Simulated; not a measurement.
# Se on Cu(110), longbridge start, 2x2 cell: photoemission fingerprints, part 2 of 3

What would XPS and UPS show for Se on Cu(110), longbridge start, 2x2 cell?

DFT, PBE, plane-wave PAW, scalar-relativistic; PAW set soft_1.

So far, work function, upper face (eV): step 2 (the clean face) 4.39; step 3 (relaxation) 4.72.

### Step 4. Bands by layer

The main run: bands along the zone's path, each state's share in the top and middle regions, the DOS and the planar potential. The cell holds 4 small cells, so the bands are unfolded.

input.yaml

```yaml
crystal:
  lattice:
    - [7.26, 0.0, 0.0]
    - [0.0, 5.1335952314, 0.0]
    - [0.0, 0.0, 21.5335952314]
  atoms:
    - { symbol: Se, position: [0.2499999647, 0.0, 0.6388737811] }
    - { symbol: Cu, position: [-0.0284916452, 0.0, 0.5856646221] }
    - { symbol: Cu, position: [0.528491352, 0.0, 0.5856644635] }
    - { symbol: Cu, position: [-0.0066157456, 0.5, 0.58417864] }
    - { symbol: Cu, position: [0.5066151425, 0.5, 0.5841783443] }
    - { symbol: Cu, position: [0.2499996341, 0.2494986595, 0.5300306884] }
    - { symbol: Cu, position: [0.7500000898, 0.2540425611, 0.5260519639] }
    - { symbol: Cu, position: [0.2499996341, 0.7505013405, 0.5300306884] }
    - { symbol: Cu, position: [0.7500000898, 0.7459574389, 0.5260519639] }
    - { symbol: Cu, position: [0.0, 0.0, 0.467492655] }
    - { symbol: Cu, position: [0.5, 0.0, 0.467492655] }
    - { symbol: Cu, position: [0.0, 0.5, 0.467492655] }
    - { symbol: Cu, position: [0.5, 0.5, 0.467492655] }
    - { symbol: Cu, position: [0.25, 0.25, 0.407892816] }
    - { symbol: Cu, position: [0.75, 0.25, 0.407892816] }
    - { symbol: Cu, position: [0.25, 0.75, 0.407892816] }
    - { symbol: Cu, position: [0.75, 0.75, 0.407892816] }
    - { symbol: Cu, position: [0.0, 0.0, 0.348292978] }
    - { symbol: Cu, position: [0.5, 0.0, 0.348292978] }
    - { symbol: Cu, position: [0.0, 0.5, 0.348292978] }
    - { symbol: Cu, position: [0.5, 0.5, 0.348292978] }
kpoints:
  mp_grid: { grid: [6, 8, 1] }
scf:
  occupations: { method: fermi_dirac, width: 0.05 }
  n_extra_bands: 20
hamiltonian:
  xc: pbe
  pseudopotentials: { kind: paw, paw: { folder: soft_1 } }
output:
  forces: true
  write_potential: true
  volumetric_format: []
  dos:
    projected:
      site_lists:
        adsorbate: [0]
        layer_1: [1, 2, 3, 4]
        layer_2: [5, 6, 7, 8]
        layer_3: [9, 10, 11, 12]
        other_layers: [13, 14, 15, 16, 17, 18, 19, 20]
    de: 0.05
    e_range: [-30, 12]
    method: { smearing: { sigma: 0.15, scheme: gaussian } }
  eigenstates:
    kpoints:
      - [0.0, 0.0, 0.0]
      - [-0.125, 0.0, 0.0]
      - [-0.25, 0.0, 0.0]
      - [-0.375, 0.0, 0.0]
      - [0.5, 0.0, 0.0]
      - [0.375, 0.0, 0.0]
      # [... 9 more points ...]
      - [0.0, -0.2, 0.0]
      - [0.0, -0.1, 0.0]
    e_range: [-8.0, 4.0]
    unfold:
      supercell_matrix: [[2, 0, 0], [0, 2, 0], [0, 0, 1]]
      layers:
        axis: 3
        edges: [0.162537, 0.443107, 0.443207, 0.557003, 0.557103, 0.824628]
efield:
  axis: 3
  dipole_correction: true
```

On the command line:

```console
dft run input.yaml --threads 8 --pin off --max-ram 40960MiB --backend cuda --events-out ev --progress --plain --runs-dir out
```

Numbers of over 12 decimals in the logs are rounded to 6 here.

Log:

```text
Warning: the atoms were moved onto the symmetric positions of the space group found under crystal.symmetry.tolerance 1.0e-5 (fractional; no operation is sought that the atoms, as they stand in a round, miss by more than twice it, and no atom is moved by as much as it), and the run uses the moved positions. Before a round's move an operation carried an atom to 7.20e-6 Å from where it should land, the largest such dist [...]
[...]
Crystal: 21 atoms, lattice volume = 802.555 Å³
Basis set: ecut = 420 eV, 15683 PW (Γ), exchange–correlation on 100×72×288 points (8 copies of the dense FFT grid, shifted against one another)
Bands: 218, of which v1, the nominal top of the filled ones, is band 198 counted from 1 (197 counted from 0)
Symmetry: 4 space group operations
[...]
k-points: 20 of 48
[...]
SCF iter   1: F=—  HF=-137982.653591 eV  |F-HF|=—  |Δ(HF+E_count)|=         —  Δρ=1.33e-1  dr2=8.88e1  ethr=3.10e-3  p=0.000 e·Å  D=3.29e-6 V/Å  ΔV_dip=-0.00 eV  dr2_dipole=2.22e-1  V_vac-E_F(+/−)=4.36/4.36 eV  ⟨swp⟩=7.0  Hψ=18054  notcnv=0  defer=27
[...]
SCF 1 converged in 14 iterations: F = -137966.827631 eV  dr2 = 7.66e-8
[...]
SCF converged after 14 iterations
[...]
```

It took 7.5 s on 1 × NVIDIA GB200 with 8 threads of Arm Neoverse V2, shared host; peak memory 3.4 GiB.

This step gave:

* free energy: -137966.8276 eV
* energy at zero smearing: -137966.7942 eV
* smearing term TS: 0.06689 eV
* Fermi energy: 2.050 eV
* symmetry operations: 4
* share of occupied states in no projected shell: 0.0131 of the occupied states in the window
* DOS at the Fermi level: 8.031 states/eV/cell
* work function, upper face: 4.692 eV
* work function, lower face: 4.331 eV

A(k,E), total over k along the path and E. Zero: Fermi level.

Ten even steps from '0' (0.1 eV⁻¹) to '9' (10.4 eV⁻¹), each cell a mean:
```
0000000011100001100000001100010000000
0000000100000000010000000110000000000
0001000000000000010000111001000101000
1110001000000000111111110000100000111
0000111000000000011111000000010000000
0001010000000000001111111111001111000
0110100000000000012222111112111111100
1111111000111111121111111111121122121
3333333333322223433333333332222333333
9987777777777789999987777777765556799
8888888888999998777777776666788888888
8899998888777765544456776666667898888
7777777766666554444455567788888888777
3333333444556665555444445555666544433
1122333333333444455555554443333332211
2222222222211112234444433222222222222
2221100000000011111111111111111221222
1210000000000100100000000000000112111
2000100000010001000000000000000000122
0100000111000010000000000000000000000
0010000000000100000000000000000000000
0001000000001000000000000000000000000
```
Columns: k along the path (Å⁻¹) from 0 to 4.18 (not evenly spaced); rows upwards: E (eV) from -7.7 to 3.07.

A(k,E), top over k along the path and E. Zero: Fermi level.

Ten even steps from '0' (0.02 eV⁻¹) to '9' (2.47 eV⁻¹), each cell a mean:
```
1110011111100011100111001210111001101
0000010110000000011100001121001000000
0000000000000100000000011101000100000
0000101000001000100011110000200000000
0001111100000000000011000000010001000
0001010000000010001111111111011110000
0111100000000100011111112112111111110
1111111111111111111111111111221122111
3443333333332222333333333333333333333
9988888888776667777777677777766566799
8887777778888898777777777777799888888
6677766666677766655566655555567887776
5555655544555555544444445555556666555
3333333333444344444444444444444443333
2222333333333333334444333333322222222
1112222222111111222222222222111111111
1111110000111111110000011011111111221
1210000000001100000000000000000111111
1001100000010000000000000000000000111
0000000000000000000000000000000000000
0000000000000000000000000000000000000
0000000000000000000000000000000000000
```
Columns: k along the path (Å⁻¹) from 0 to 4.18 (not evenly spaced); rows upwards: E (eV) from -7.7 to 3.07.

A(k,E), middle over k along the path and E. Zero: Fermi level.

Ten even steps from '_' (0.04 eV⁻¹) to '@' (4.06 eV⁻¹), each cell a mean:
```
__________________..______________________________________________________
______________..__________________________________________________________
__________________________________________________________________________
____________..__________________..______......__________..________________
__________..______________________..______________________..______________
____________________________________..................______....__________
____..__..________________________..::::::::................__........____
..........______________________................________..................
::::::::::::::::::::::::::::::::------------::::::::::::..::::::::::----::
%%##****++++++++++++++++++**##%%@@%%%%%%##**************++========++++##%%
####%%%%%%%%%%%%%%%%%%%%%%%%@@%%##************++++++++++**********########
%%%%@@@@@@@@%%%%%%%%%%######**++==------++**####**************##%%%%%%%%%%
@@@@%%%%%%%%%%%%%%%%##****++====--==========++**############%%@@@@@@@@@@@@
====----------======++********++++========--====++****##%%%%%%##++++======
....::::------------====++++********************++++============--::::....
....::----------------::::..::::--==********++====----------::::::::......
::::::::....________________....::::........................::--::::::::::
..::..____________________..____..____________________________..::--::....
--____________________________..__________________________________..::----
__..________________________..____________________________________________
____..____________________..______________________________________________
______..________________..________________________________________________
```
Columns: k along the path (Å⁻¹) from 0 to 4.18 (not evenly spaced); rows upwards: E (eV) from -7.7 to 3.07.

A(k,E), bottom over k along the path and E. Zero: Fermi level.

Ten even steps from '_' (0.03 eV⁻¹) to '@' (4.68 eV⁻¹), each cell a mean:
```
__________..____....__________..________________..________..__..__________
________..________________________________________....____________________
____....________________________....______........____..______........____
::....____________________________..............________..__________..::::
________........__....____________..........______________..______________
______..____________________________..................______........______
__........________________________..::::::............................____
::::........__________............::....________________..............::::
====------------------::::::::--==--::::::::::::::----::::::::::--------==
@@@@%%%%##%%%%%%%%%%%%%%%%%%%%@@@@%%%%@@%%%%##############**++++++**%%@@@@
####%%%%####%%%%%%%%%%%%%%%%@@########**######************##%%%%%%%%%%####
%%%%%%%%@@%%%%########******++++==========++++****++++++****##%%@@%%%%%%%%
++++++++++++++++++++++++**++==============++++++**##%%%%%%%%####******++++
::::::::::::------====++++++++++++++++====================++====--::::::::
......::::::::::::::::::::::::------------==----------::::::::::::::......
::::::::........................::::----::::::::................::::::::::
........____________________........________________________..............
......____________________..____________________________________..........
..______..____________..____________________________________________......
____________........______________________________________________________
__________________________________________________________________________
__________________________________________________________________________
```
Columns: k along the path (Å⁻¹) from 0 to 4.18 (not evenly spaced); rows upwards: E (eV) from -7.7 to 3.07.

Peaks of A(k,E) at the labelled points: for each region the eleven nearest the zero at most, each over 6 % of that point's highest, less those above the energy where the solved bands run out; weight and spread sum the levels within three half widths or 0.3 eV, so near peaks share levels. Peaks of the spectral function, the first 40 of 133 rows:

| point | weight on | E (eV) | A (1/eV) | weight near the peak | rms spread of levels (eV) |
| --- | --- | --- | --- | --- | --- |
| X | total | -6 | 3.014 | 1.951 | 0.099 |
| X | total | -5.18 | 2.982 | 1.814 | 0.156 |
| X | total | -4.48 | 2.654 | 1.611 | 0.22 |
| X | total | -2.84 | 10.7 | 11.04 | 0.302 |
| X | total | -2.46 | 9.226 | 12.83 | 0.34 |
| X | total | -2.08 | 8.664 | 11.72 | 0.349 |
| X | total | -1.56 | 11.87 | 11.23 | 0.245 |
| X | total | 1.28 | 1.75 | 0.964 | 0.008 |
| X | top | -6.02 | 0.445 | 0.282 | 0.154 |
| X | top | -5.24 | 0.754 | 0.487 | 0.192 |
| X | top | -3.38 | 1.068 | 1.488 | 0.387 |
| X | top | -2.82 | 1.619 | 1.95 | 0.345 |
| X | top | -2.38 | 1.897 | 2.233 | 0.319 |
| X | top | -2.08 | 2.005 | 3.185 | 0.353 |
| X | top | -1.6 | 2.944 | 2.692 | 0.241 |
| X | top | 0.14 | 0.281 | 0.19 | 0.267 |
| X | top | 1.92 | 0.2 | 0.111 | 0.23 |
| X | top | 2.58 | 0.306 | 0.199 | 0.255 |
| X | middle | -6 | 1.7 | 1.135 | 0.087 |
| X | middle | -5.16 | 1.164 | 0.695 | 0.152 |
| X | middle | -4.5 | 0.712 | 0.376 | 0.242 |
| X | middle | -2.84 | 4.973 | 4.815 | 0.293 |
| X | middle | -2.06 | 3.11 | 4.32 | 0.335 |
| X | middle | -1.64 | 4.024 | 3.703 | 0.229 |
| X | bottom | -6 | 0.869 | 0.532 | 0.076 |
| X | bottom | -5.14 | 1.145 | 0.613 | 0.084 |
| X | bottom | -4.48 | 1.557 | 0.842 | 0.082 |
| X | bottom | -2.82 | 4.14 | 4.272 | 0.273 |
| X | bottom | -2.46 | 4.181 | 5.238 | 0.319 |
| X | bottom | -1.48 | 5.52 | 4.347 | 0.218 |
| X | bottom | -0.78 | 1.528 | 0.699 | 0.101 |
| X | bottom | 1.28 | 1.419 | 0.844 | 0 |
| Γ | total | -6.52 | 1.65 | 0.985 | 0.108 |
| Γ | total | -4.46 | 3.509 | 3.249 | 0.246 |
| Γ | total | -3.9 | 4.335 | 4.215 | 0.321 |
| Γ | total | -2.78 | 8.432 | 10.68 | 0.33 |
| Γ | total | -2.32 | 9.458 | 13.04 | 0.367 |
| Γ | total | -2.06 | 9.218 | 12.77 | 0.346 |
| Γ | total | 0.66 | 1.633 | 0.925 | 0.101 |
| Γ | total | 2.58 | 1.561 | 1.563 | 0.289 |

The DOS has structure finer than the step of the table below, so its rows give means over 1 eV, whole bins alone (the curve runs from -15.1 to 4.58 eV). Peaks (eV: height): total -2.7: 79.3, -1.6: 100; Cu 3d -2.7: 75.9, -1.6: 98.3; Cu 4s -5.6: 3.65, -4.4: 4.01, 0.1: 3.60, 1.1: 3.70; Se 4p -4.0: 1.52, -3.0: 0.774, -1.1: 1.60; Cu 4p* 2.2: 3.91, 3.5: 5.79, 4.1: 4.83.

* holds the states left over by the projection beside any projected weight of its own. DOS against E, zero at the Fermi level; means over each step; values in states/eV/cell:

| E (eV) | total | Cu 3d | Cu 4s | Se 4p | Cu 4p* | Se 4s |
| --- | --- | --- | --- | --- | --- | --- |
| -14 | 0.00672 | 2.1e-4 | 8.0e-4 | 4.4e-5 | 9.6e-6 | 0.00565 |
| -13 | 1.99 | 0.0628 | 0.232 | 0.0129 | 0.00289 | 1.68 |
| -12 | 0 | 0 | 0 | 0 | 0 | 0 |
| -11 | 0 | 0 | 0 | 0 | 0 | 0 |
| -10 | 0 | 0 | 0 | 0 | 0 | 0 |
| -9 | 0.0853 | 6.7e-4 | 0.0821 | 3.8e-4 | 6.4e-4 | 0.00155 |
| -8 | 1.56 | 0.0253 | 1.48 | 0.00992 | 0.0173 | 0.0201 |
| -7 | 1.90 | 0.114 | 1.70 | 0.0288 | 0.0349 | 0.0158 |
| -6 | 4.53 | 0.776 | 3.36 | 0.227 | 0.118 | 0.0522 |
| -5 | 10.6 | 5.91 | 3.63 | 0.862 | 0.209 | 0.0328 |
| -4 | 35.2 | 31.0 | 2.60 | 1.10 | 0.500 | 0.0427 |
| -3 | 64.2 | 61.1 | 1.62 | 0.595 | 0.836 | 0.0185 |
| -2 | 81.2 | 79.0 | 1.34 | 0.454 | 0.451 | 0.0167 |
| -1 | 21.3 | 17.1 | 2.64 | 1.10 | 0.502 | 0.00980 |
| 0 | 6.67 | 1.99 | 2.82 | 0.494 | 1.34 | 0.0153 |
| 1 | 6.80 | 1.00 | 3.25 | 0.310 | 2.22 | 0.0165 |
| 2 | 6.61 | 0.547 | 2.86 | 0.194 | 2.99 | 0.0225 |
| 3 | 7.02 | 0.333 | 2.06 | 0.175 | 4.43 | 0.0175 |
| 4 | 6.23 | 0.215 | 1.58 | 0.124 | 4.31 | 0.00651 |

This run's widths, added to any smearing of the DOS itself: Gaussian 0.1 eV, Lorentzian 0.1 eV plus 0.08 an eV of depth. The intensity by binding energy, zero at the Fermi level; values in % of the maximum within 13 eV:

| binding energy (eV) | 21.2 eV | 150 eV | 1486.7 eV | 5414.7 eV | 5950 eV |
| --- | --- | --- | --- | --- | --- |
| -1.0 | 1.20 | 1.03 | 1.09 | 1.59 | 1.68 |
| -0.5 | 1.82 | 1.49 | 1.61 | 2.53 | 2.71 |
| 0.0 | 7.32 | 3.83 | 5.28 | 17.0 | 19.2 |
| 0.5 | 14.9 | 7.74 | 10.2 | 29.2 | 32.7 |
| 1.0 | 30.0 | 18.3 | 21.2 | 41.7 | 45.3 |
| 1.5 | 85.8 | 82.4 | 84.2 | 88.5 | 89.3 |
| 2.0 | 93.2 | 93.3 | 93.1 | 93.9 | 94.1 |
| 2.5 | 81.1 | 79.8 | 79.8 | 83.6 | 84.4 |
| 3.0 | 75.0 | 71.8 | 72.5 | 78.4 | 79.5 |
| 3.5 | 55.2 | 50.4 | 51.5 | 60.2 | 61.7 |
| 4.0 | 48.2 | 39.1 | 41.2 | 58.4 | 61.5 |
| 4.5 | 29.7 | 21.1 | 23.9 | 46.9 | 51.2 |
| 5.0 | 17.3 | 9.63 | 12.4 | 35.7 | 40.0 |
| 5.5 | 9.60 | 4.76 | 7.23 | 28.9 | 33.1 |
| 6.0 | 5.38 | 2.74 | 4.82 | 24.0 | 27.8 |
| 6.5 | 3.13 | 1.73 | 3.32 | 18.6 | 21.6 |
| 7.0 | 1.87 | 1.14 | 2.26 | 13.2 | 15.4 |
| 7.5 | 1.31 | 0.832 | 1.78 | 11.1 | 13.0 |
| 8.0 | 0.970 | 0.641 | 1.45 | 9.51 | 11.1 |
| 8.5 | 0.709 | 0.496 | 1.02 | 6.25 | 7.30 |
| 9.0 | 0.518 | 0.389 | 0.641 | 3.15 | 3.65 |
| 9.5 | 0.413 | 0.323 | 0.492 | 2.19 | 2.52 |
| 10.0 | 0.343 | 0.277 | 0.428 | 1.96 | 2.26 |
| 10.5 | 0.291 | 0.244 | 0.407 | 2.07 | 2.41 |
| 11.0 | 0.251 | 0.222 | 0.426 | 2.54 | 2.97 |
| 11.5 | - | 0.212 | 0.511 | 3.64 | 4.28 |
| 12.0 | - | 0.224 | 0.744 | 6.25 | 7.37 |
| 12.5 | - | 0.288 | 1.40 | 13.2 | 15.6 |
| 13.0 | - | 0.427 | 2.65 | 26.2 | 31.1 |
| 13.5 | - | 0.359 | 2.17 | 21.4 | 25.3 |
| 14.0 | - | 0.212 | 1.02 | 9.63 | 11.4 |
| 14.5 | - | 0.147 | 0.546 | 4.77 | 5.63 |
| 15.0 | - | 0.117 | 0.347 | 2.79 | 3.28 |

Maxima picked by a test of local sharpness, so broad peaks and shoulders can be missing; peaks within 0.45 eV of a curve's cut are left out. Valence peaks, by row:

| photon energy (eV) | binding energy (eV) | height (% of the maximum within 13 eV) | main shell | its share (%) |
| --- | --- | --- | --- | --- |
| 21.2 | 2.7 | 82.81 | Cu 3d | 92.13 |
| 21.2 | 1.7 | 100 | Cu 3d | 94.29 |
| 150 | 2.65 | 81.19 | Cu 3d | 99.81 |
| 150 | 1.75 | 100 | Cu 3d | 99.87 |
| 1487 | 2.65 | 81.51 | Cu 3d | 97.4 |
| 1487 | 1.7 | 100 | Cu 3d | 98.21 |
| 5415 | 13.15 | 27.95 | Se 4s | 95.61 |
| 5415 | 3.85 | 59.57 | Cu 3d | 61.97 |
| 5415 | 2.7 | 86.09 | Cu 3d | 81.1 |
| 5415 | 1.7 | 100 | Cu 3d | 86.59 |
| 5950 | 13.15 | 33.07 | Se 4s | 95.74 |
| 5950 | 3.9 | 62.22 | Cu 3d | 56.27 |
| 5950 | 2.7 | 86.95 | Cu 3d | 78.36 |
| 5950 | 1.7 | 100 | Cu 3d | 84.51 |

The planar mean, electrostatic potential oscillates, so the rows of the table below give means over windows of 1.35 Å about each position, cut where the curve ends. Its maxima inside the range that stand out by 2 % of the span (Å: eV): 8.1: -7.41, 9.4: -7.57, 10.8: -7.25, 12.0: -8.58. Its minima: 7.5: -10.8, 8.8: -11.5, 10.0: -11.4, 11.4: -11.5, 12.6: -11.5.

From the Fermi level. Table of planar mean, electrostatic potential by z; means over each step:

| z (Å) | planar mean, electrostatic potential (eV) |
| --- | --- |
| 0.68 | 4.39 |
| 2.03 | 4.33 |
| 3.38 | 4.33 |
| 4.73 | 4.30 |
| 6.08 | 3.21 |
| 7.43 | -7.64 |
| 8.78 | -9.38 |
| 10.13 | -9.35 |
| 11.48 | -9.71 |
| 12.83 | -7.80 |
| 14.18 | 2.23 |
| 15.53 | 4.53 |
| 16.88 | 4.69 |
| 18.23 | 4.69 |
| 19.58 | 4.69 |
| 20.93 | 4.61 |

(Part 2 of 3 ends here.)

[Logs are printed without paths, hosts, clocks, repeated set-up lines and the standing remarks that a program may print on its own settings, such as how far it seeks lower states.]

[Hosts, paths, dates, database ids (printed as entryN), source tags and the programs' standing remarks are cut or masked in the printed files.]

[Maps of the electrostatic potential energy from the program leave out the sawtooth potential of an applied field or a dipole correction, so their vacuum need not be flat; work functions include it.]
